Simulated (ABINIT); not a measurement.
# KSnCl3 (Pm-3m): zone-centre phonons, part 3 of 4

Which modes does KSnCl3 (Pm-3m) have at the zone centre?

ABINIT 10.8.3; DFT PBEsol, scalar-relativistic, plane waves, PseudoDojo norm-conserving pseudopotentials.

So far. Step 4 (Relaxing the cell and atoms): The volume changes by -0.0 % in this run and stands +10.7 % from the first cell. Step 6 (Zone-centre response): The acoustic modes at Γ come out as far as 3.0 cm⁻¹ from zero, where they should vanish, a small numerical error. The lowest optical mode is imaginary, 73i cm⁻¹, an instability at this level and on this k mesh. The relaxed cell has a = 5.499 Å (conventional setting).

The structure was built from a prototype and need not be the compound's stable phase.

### Step 7. Modes with the sum rule

anaddb reads the merged derivatives and imposes the acoustic sum rule.

anaddb.abi reads:

```
ddb_filepath "gamma_DDB"
output_file "anaddb.abo"
outdata_prefix "anaddb"
asr 1
chneut 1
enunit 2
eivec 1
nph1l 1
qph1l 0.0 0.0 0.0 1.0
```

mrgddb.in reads:

```
gamma_DDB
merged
2
dfpt_gammao_DDB
gso_DDB
```

Command:

```sh
> mrgddb < mrgddb.in > mrgddb.log
> OMP_NUM_THREADS=1 anaddb anaddb.abi > anaddb.log
```

anaddb.abo, the main output file:

```text
-outvars_anaddb: echo values of input variables ----------------------

 Miscellaneous information :
      enunit         2
       eivec         1
         asr         1
 First list of wavevector (reduced coord.) :
       nph1l         1
       qph1l
                     0.00000000E+00  0.00000000E+00  0.00000000E+00    1.000E+00

================================================================================

 read the DDB information and perform some checks

  ==== Info on the Cryst% object ====
 Real(R)+Recip(G) space primitive vectors, cartesian coordinates (Bohr,Bohr^-1):
 R(1)= 10.3917438  0.0000000  0.0000000  G(1)=  0.0962302  0.0000000  0.0000000
 R(2)=  0.0000000 10.3917438  0.0000000  G(2)=  0.0000000  0.0962302  0.0000000
 R(3)=  0.0000000  0.0000000 10.3917438  G(3)=  0.0000000  0.0000000  0.0962302
 Unit cell volume ucvol=  1.1221871E+03 bohr^3
 Angles (23,13,12)=  9.00000000E+01  9.00000000E+01  9.00000000E+01 degrees
 Time-reversal symmetry is present
 Reduced atomic positions [iatom, xred, symbol]:
    1)    0.0000000  0.0000000  0.0000000   K
    2)    0.5000000  0.5000000  0.5000000  Sn
    3)    0.5000000  0.5000000  0.0000000  Cl
    4)    0.5000000  0.0000000  0.5000000  Cl
    5)    0.0000000  0.5000000  0.5000000  Cl

 DDB file with 3 blocks has been read.

================================================================================

 Treat the first list of vectors

  Phonon wavevector (reduced coordinates) :  0.00000  0.00000  0.00000
 Phonon energies in Hartree :
  -3.299786E-04 -3.299786E-04 -3.299786E-04 -1.536076E-04 -1.536076E-04
  -1.536076E-04 -4.977571E-08 -4.972977E-08 -4.959169E-08  9.417031E-05
   9.417031E-05  9.417031E-05  3.809486E-04  3.809486E-04  3.809486E-04
 Phonon energies in meV     :
- -8.979176E+00 -8.979176E+00 -8.979176E+00 -4.179876E+00 -4.179876E+00
- -4.179876E+00 -1.354466E-03 -1.353216E-03 -1.349459E-03  2.562505E+00
-  2.562505E+00  2.562505E+00  1.036614E+01  1.036614E+01  1.036614E+01
 Phonon frequencies in cm-1    :
- -7.242194E+01 -7.242194E+01 -7.242194E+01 -3.371298E+01 -3.371298E+01
- -3.371298E+01 -1.092451E-02 -1.091442E-02 -1.088412E-02  2.066799E+01
-  2.066799E+01  2.066799E+01  8.360856E+01  8.360856E+01  8.360856E+01
 Phonon frequencies in Thz     :
- -2.171155E+00 -2.171155E+00 -2.171155E+00 -1.010690E+00 -1.010690E+00
- -1.010690E+00 -3.275085E-04 -3.272062E-04 -3.262976E-04  6.196109E-01
-  6.196109E-01  6.196109E-01  2.506521E+00  2.506521E+00  2.506521E+00
 Phonon energies in Kelvin  :
- -1.041990E+02 -1.041990E+02 -1.041990E+02 -4.850545E+01 -4.850545E+01
- -4.850545E+01 -1.571793E-02 -1.570342E-02 -1.565982E-02  2.973663E+01
-  2.973663E+01  2.973663E+01  1.202941E+02  1.202941E+02  1.202941E+02

 Eigendisplacements
 (will be given, for each mode : in cartesian coordinates
   for each atom the real part of the displacement vector,
   then the imaginary part of the displacement vector - absolute values smaller than 1.0d-7 are set to zero)
  Mode number    1   Energy   -3.299786E-04
 Attention : low frequency mode.
   (Could be unstable or acoustic mode)
-  1  0.00000000E+00  0.00000000E+00 -2.48074452E-03
-     0.00000000E+00  0.00000000E+00  0.00000000E+00
-  2  0.00000000E+00  0.00000000E+00  2.45196772E-05
-     0.00000000E+00  0.00000000E+00  0.00000000E+00
-  3  0.00000000E+00  0.00000000E+00 -1.17126484E-03
-     0.00000000E+00  0.00000000E+00  0.00000000E+00
-  4  0.00000000E+00  0.00000000E+00  1.91216881E-03
-     0.00000000E+00  0.00000000E+00  0.00000000E+00
-  5  0.00000000E+00  0.00000000E+00  1.91216881E-03
-     0.00000000E+00  0.00000000E+00  0.00000000E+00
  Mode number    2   Energy   -3.299786E-04
 Attention : low frequency mode.
   (Could be unstable or acoustic mode)
-  1  0.00000000E+00 -2.48074452E-03  0.00000000E+00
-     0.00000000E+00  0.00000000E+00  0.00000000E+00
-  2  0.00000000E+00  2.45196772E-05  0.00000000E+00
-     0.00000000E+00  0.00000000E+00  0.00000000E+00
-  3  0.00000000E+00  1.91216881E-03  0.00000000E+00
-     0.00000000E+00  0.00000000E+00  0.00000000E+00
-  4  0.00000000E+00 -1.17126484E-03  0.00000000E+00
-     0.00000000E+00  0.00000000E+00  0.00000000E+00
-  5  0.00000000E+00  1.91216881E-03  0.00000000E+00
-     0.00000000E+00  0.00000000E+00  0.00000000E+00
  Mode number    3   Energy   -3.299786E-04
 Attention : low frequency mode.
   (Could be unstable or acoustic mode)
-  1  2.48074452E-03  0.00000000E+00  0.00000000E+00
-     0.00000000E+00  0.00000000E+00  0.00000000E+00
-  2 -2.45196772E-05  0.00000000E+00  0.00000000E+00
-     0.00000000E+00  0.00000000E+00  0.00000000E+00
-  3 -1.91216881E-03  0.00000000E+00  0.00000000E+00
-     0.00000000E+00  0.00000000E+00  0.00000000E+00
-  4 -1.91216881E-03  0.00000000E+00  0.00000000E+00
-     0.00000000E+00  0.00000000E+00  0.00000000E+00
-  5  1.17126484E-03  0.00000000E+00  0.00000000E+00
-     0.00000000E+00  0.00000000E+00  0.00000000E+00
  Mode number    4   Energy   -1.536076E-04
 Attention : low frequency mode.
   (Could be unstable or acoustic mode)
-  1  0.00000000E+00  0.00000000E+00  0.00000000E+00
-     0.00000000E+00  0.00000000E+00  0.00000000E+00
-  2  0.00000000E+00  0.00000000E+00  0.00000000E+00
-     0.00000000E+00  0.00000000E+00  0.00000000E+00
-  3  0.00000000E+00  0.00000000E+00  0.00000000E+00
-     0.00000000E+00  0.00000000E+00  0.00000000E+00
-  4  0.00000000E+00  0.00000000E+00  2.78150787E-03
-     0.00000000E+00  0.00000000E+00  0.00000000E+00
-  5  0.00000000E+00  0.00000000E+00 -2.78150787E-03
-     0.00000000E+00  0.00000000E+00  0.00000000E+00
  Mode number    5   Energy   -1.536076E-04
 Attention : low frequency mode.
   (Could be unstable or acoustic mode)
-  1  0.00000000E+00  0.00000000E+00  0.00000000E+00
-     0.00000000E+00  0.00000000E+00  0.00000000E+00
-  2  0.00000000E+00  0.00000000E+00  0.00000000E+00
-     0.00000000E+00  0.00000000E+00  0.00000000E+00
-  3  0.00000000E+00  2.78150787E-03  0.00000000E+00
-     0.00000000E+00  0.00000000E+00  0.00000000E+00
-  4  0.00000000E+00  0.00000000E+00  0.00000000E+00
-     0.00000000E+00  0.00000000E+00  0.00000000E+00
-  5  0.00000000E+00 -2.78150787E-03  0.00000000E+00
-     0.00000000E+00  0.00000000E+00  0.00000000E+00
  Mode number    6   Energy   -1.536076E-04
 Attention : low frequency mode.
   (Could be unstable or acoustic mode)
-  1  0.00000000E+00  0.00000000E+00  0.00000000E+00
-     0.00000000E+00  0.00000000E+00  0.00000000E+00
-  2  0.00000000E+00  0.00000000E+00  0.00000000E+00
-     0.00000000E+00  0.00000000E+00  0.00000000E+00
-  3  2.78150787E-03  0.00000000E+00  0.00000000E+00
-     0.00000000E+00  0.00000000E+00  0.00000000E+00
-  4 -2.78150787E-03  0.00000000E+00  0.00000000E+00
-     0.00000000E+00  0.00000000E+00  0.00000000E+00
-  5  0.00000000E+00  0.00000000E+00  0.00000000E+00
-     0.00000000E+00  0.00000000E+00  0.00000000E+00
  Mode number    7   Energy   -4.977571E-08
 Attention : low frequency mode.
   (Could be unstable or acoustic mode)
-  1  0.00000000E+00  0.00000000E+00 -1.43956867E-03
-     0.00000000E+00  0.00000000E+00  0.00000000E+00
-  2  0.00000000E+00  0.00000000E+00 -1.44132947E-03
-     0.00000000E+00  0.00000000E+00  0.00000000E+00
-  3  0.00000000E+00  0.00000000E+00 -1.44252512E-03
-     0.00000000E+00  0.00000000E+00  0.00000000E+00
-  4  0.00000000E+00  0.00000000E+00 -1.44068657E-03
-     0.00000000E+00  0.00000000E+00  0.00000000E+00
-  5  0.00000000E+00  0.00000000E+00 -1.44068657E-03
-     0.00000000E+00  0.00000000E+00  0.00000000E+00
  Mode number    8   Energy   -4.972977E-08
 Attention : low frequency mode.
   (Could be unstable or acoustic mode)
-  1  0.00000000E+00  1.43956867E-03  0.00000000E+00
-     0.00000000E+00  0.00000000E+00  0.00000000E+00
-  2  0.00000000E+00  1.44132947E-03  0.00000000E+00
-     0.00000000E+00  0.00000000E+00  0.00000000E+00
-  3  0.00000000E+00  1.44068657E-03  0.00000000E+00
-     0.00000000E+00  0.00000000E+00  0.00000000E+00
-  4  0.00000000E+00  1.44252512E-03  0.00000000E+00
-     0.00000000E+00  0.00000000E+00  0.00000000E+00
-  5  0.00000000E+00  1.44068657E-03  0.00000000E+00
-     0.00000000E+00  0.00000000E+00  0.00000000E+00
  Mode number    9   Energy   -4.959169E-08
 Attention : low frequency mode.
   (Could be unstable or acoustic mode)
-  1  1.43956867E-03  0.00000000E+00  0.00000000E+00
-     0.00000000E+00  0.00000000E+00  0.00000000E+00
-  2  1.44132947E-03  0.00000000E+00  0.00000000E+00
-     0.00000000E+00  0.00000000E+00  0.00000000E+00
-  3  1.44068657E-03  0.00000000E+00  0.00000000E+00
-     0.00000000E+00  0.00000000E+00  0.00000000E+00
-  4  1.44068657E-03  0.00000000E+00  0.00000000E+00
-     0.00000000E+00  0.00000000E+00  0.00000000E+00
-  5  1.44252512E-03  0.00000000E+00  0.00000000E+00
-     0.00000000E+00  0.00000000E+00  0.00000000E+00
  Mode number   10   Energy    9.417031E-05
-  1  0.00000000E+00  0.00000000E+00  2.33893239E-03
-     0.00000000E+00  0.00000000E+00  0.00000000E+00
-  2  0.00000000E+00  0.00000000E+00 -4.85956014E-04
-     0.00000000E+00  0.00000000E+00  0.00000000E+00
-  3  0.00000000E+00  0.00000000E+00 -2.67493793E-03
-     0.00000000E+00  0.00000000E+00  0.00000000E+00
-  4  0.00000000E+00  0.00000000E+00  8.64406033E-04
-     0.00000000E+00  0.00000000E+00  0.00000000E+00
-  5  0.00000000E+00  0.00000000E+00  8.64406033E-04
-     0.00000000E+00  0.00000000E+00  0.00000000E+00
  Mode number   11   Energy    9.417031E-05
-  1  0.00000000E+00 -2.33893239E-03  0.00000000E+00
-     0.00000000E+00  0.00000000E+00  0.00000000E+00
-  2  0.00000000E+00  4.85956014E-04  0.00000000E+00
-     0.00000000E+00  0.00000000E+00  0.00000000E+00
-  3  0.00000000E+00 -8.64406033E-04  0.00000000E+00
-     0.00000000E+00  0.00000000E+00  0.00000000E+00
-  4  0.00000000E+00  2.67493793E-03  0.00000000E+00
-     0.00000000E+00  0.00000000E+00  0.00000000E+00
-  5  0.00000000E+00 -8.64406033E-04  0.00000000E+00
-     0.00000000E+00  0.00000000E+00  0.00000000E+00
  Mode number   12   Energy    9.417031E-05
-  1  2.33893239E-03  0.00000000E+00  0.00000000E+00
-     0.00000000E+00  0.00000000E+00  0.00000000E+00
-  2 -4.85956014E-04  0.00000000E+00  0.00000000E+00
-     0.00000000E+00  0.00000000E+00  0.00000000E+00
-  3  8.64406033E-04  0.00000000E+00  0.00000000E+00
-     0.00000000E+00  0.00000000E+00  0.00000000E+00
-  4  8.64406033E-04  0.00000000E+00  0.00000000E+00
-     0.00000000E+00  0.00000000E+00  0.00000000E+00
-  5 -2.67493793E-03  0.00000000E+00  0.00000000E+00
-     0.00000000E+00  0.00000000E+00  0.00000000E+00
  Mode number   13   Energy    3.809486E-04
-  1  0.00000000E+00  0.00000000E+00  5.77694304E-04
-     0.00000000E+00  0.00000000E+00  0.00000000E+00
-  2  0.00000000E+00  0.00000000E+00 -1.51887846E-03
-     0.00000000E+00  0.00000000E+00  0.00000000E+00
-  3  0.00000000E+00  0.00000000E+00  2.20579671E-03
-     0.00000000E+00  0.00000000E+00  0.00000000E+00
-  4  0.00000000E+00  0.00000000E+00  1.12143698E-03
-     0.00000000E+00  0.00000000E+00  0.00000000E+00
-  5  0.00000000E+00  0.00000000E+00  1.12143698E-03
-     0.00000000E+00  0.00000000E+00  0.00000000E+00
  Mode number   14   Energy    3.809486E-04
-  1  0.00000000E+00  5.77694304E-04  0.00000000E+00
-     0.00000000E+00  0.00000000E+00  0.00000000E+00
-  2  0.00000000E+00 -1.51887846E-03  0.00000000E+00
-     0.00000000E+00  0.00000000E+00  0.00000000E+00
-  3  0.00000000E+00  1.12143698E-03  0.00000000E+00
-     0.00000000E+00  0.00000000E+00  0.00000000E+00
-  4  0.00000000E+00  2.20579671E-03  0.00000000E+00
-     0.00000000E+00  0.00000000E+00  0.00000000E+00
-  5  0.00000000E+00  1.12143698E-03  0.00000000E+00
-     0.00000000E+00  0.00000000E+00  0.00000000E+00
  Mode number   15   Energy    3.809486E-04
-  1  5.77694304E-04  0.00000000E+00  0.00000000E+00
-     0.00000000E+00  0.00000000E+00  0.00000000E+00
-  2 -1.51887846E-03  0.00000000E+00  0.00000000E+00
-     0.00000000E+00  0.00000000E+00  0.00000000E+00
-  3  1.12143698E-03  0.00000000E+00  0.00000000E+00
-     0.00000000E+00  0.00000000E+00  0.00000000E+00
-  4  1.12143698E-03  0.00000000E+00  0.00000000E+00
-     0.00000000E+00  0.00000000E+00  0.00000000E+00
-  5  2.20579671E-03  0.00000000E+00  0.00000000E+00
-     0.00000000E+00  0.00000000E+00  0.00000000E+00

 Analysis of degeneracies and characters (maximum tolerance=1.00E-06 a.u.)
 For each vibration mode, or group of modes if degenerate,
 the characters are given for each symmetry operation (see the list in the log file).
 Symmetry characters of vibration mode #   1
       degenerate with vibration modes #   2 to    3
  3.0 -3.0 -1.0  1.0 -1.0  1.0 -1.0  1.0  1.0 -1.0 -1.0  1.0  1.0 -1.0 -1.0  1.0
 -0.0  0.0 -0.0  0.0  0.0 -0.0  0.0 -0.0  1.0 -1.0 -1.0  1.0 -1.0  1.0  1.0 -1.0
 -0.0  0.0  0.0 -0.0  0.0 -0.0 -0.0  0.0  1.0 -1.0  1.0 -1.0 -1.0  1.0 -1.0  1.0
 Symmetry characters of vibration mode #   4
       degenerate with vibration modes #   5 to    6
  3.0 -3.0 -1.0  1.0 -1.0  1.0 -1.0  1.0 -1.0  1.0  1.0 -1.0 -1.0  1.0  1.0 -1.0
 -0.0  0.0 -0.0  0.0  0.0 -0.0  0.0 -0.0 -1.0  1.0  1.0 -1.0  1.0 -1.0 -1.0  1.0
 -0.0  0.0  0.0 -0.0  0.0 -0.0 -0.0  0.0 -1.0  1.0 -1.0  1.0  1.0 -1.0  1.0 -1.0
 Symmetry characters of vibration mode #   7
       degenerate with vibration modes #   8 to    9
  3.0 -3.0 -1.0  1.0 -1.0  1.0 -1.0  1.0  1.0 -1.0 -1.0  1.0  1.0 -1.0 -1.0  1.0
  0.0 -0.0  0.0 -0.0 -0.0  0.0 -0.0  0.0  1.0 -1.0 -1.0  1.0 -1.0  1.0  1.0 -1.0
  0.0 -0.0 -0.0  0.0 -0.0  0.0  0.0 -0.0  1.0 -1.0  1.0 -1.0 -1.0  1.0 -1.0  1.0
 Symmetry characters of vibration mode #  10
       degenerate with vibration modes #  11 to   12
  3.0 -3.0 -1.0  1.0 -1.0  1.0 -1.0  1.0  1.0 -1.0 -1.0  1.0  1.0 -1.0 -1.0  1.0
  0.0 -0.0  0.0 -0.0 -0.0  0.0 -0.0  0.0  1.0 -1.0 -1.0  1.0 -1.0  1.0  1.0 -1.0
  0.0 -0.0 -0.0  0.0 -0.0  0.0  0.0 -0.0  1.0 -1.0  1.0 -1.0 -1.0  1.0 -1.0  1.0
 Symmetry characters of vibration mode #  13
       degenerate with vibration modes #  14 to   15
  3.0 -3.0 -1.0  1.0 -1.0  1.0 -1.0  1.0  1.0 -1.0 -1.0  1.0  1.0 -1.0 -1.0  1.0
 -0.0  0.0  0.0 -0.0 -0.0  0.0 -0.0  0.0  1.0 -1.0 -1.0  1.0 -1.0  1.0  1.0 -1.0
 -0.0  0.0 -0.0  0.0 -0.0  0.0  0.0 -0.0  1.0 -1.0  1.0 -1.0 -1.0  1.0 -1.0  1.0
-
```

The job ended after 0.52 s (1 thread of Arm Neoverse V1, shared host).

Read from the output:

- highest optical zone-centre mode (no LO-TO term): 83.61 cm⁻¹
- lowest optical zone-centre mode: -72.42 cm⁻¹

No LO-TO term; unit eigenvectors of the mass-weighted matrix, from anaddb's displacements. The modes at Γ (shares of kinetic energy by element, %) (negative means imaginary):

```csv
mode,frequency (cm⁻¹),symmetry,K %,Sn %,Cl %
1,-72.4,T1u,44,0,56
2,-72.4,T1u,44,0,56
3,-72.4,T1u,44,0,56
4,-33.7,T2u,0,0,100
5,-33.7,T2u,0,0,100
6,-33.7,T2u,0,0,100
7,0.0,acoustic,15,45,40
8,0.0,acoustic,15,45,40
9,0.0,acoustic,15,45,40
10,20.7,T1u,39,5,56
11,20.7,T1u,39,5,56
12,20.7,T1u,39,5,56
13,83.6,T1u,2,50,48
14,83.6,T1u,2,50,48
15,83.6,T1u,2,50,48
```

Displacements in mode 3 (-72.4 cm⁻¹), the largest set to 1:
```
K1   1.00  0.00  0.00
Sn2 -0.01  0.00  0.00
Cl3 -0.77  0.00  0.00
Cl4 -0.77  0.00  0.00
Cl5  0.47  0.00  0.00
```

Displacements in mode 15 (83.6 cm⁻¹), the largest set to 1:
```
K1   0.26  0.00  0.00
Sn2 -0.69  0.00  0.00
Cl3  0.51  0.00  0.00
Cl4  0.51  0.00  0.00
Cl5  1.00  0.00  0.00
```

The rule also moves an optical mode by 0.6 cm⁻¹.

(Continued in part 4 of 4.)

[Host names and launcher messages were left out of these logs when they were recorded.]

[Logs are printed without paths, hosts, clocks, repeated set-up lines and the standing remarks that a program may print on its own settings, such as how far it seeks lower states.]

[Hosts, paths, dates, database ids (printed as entryN), source tags and the programs' standing remarks are cut or masked in the printed files.]
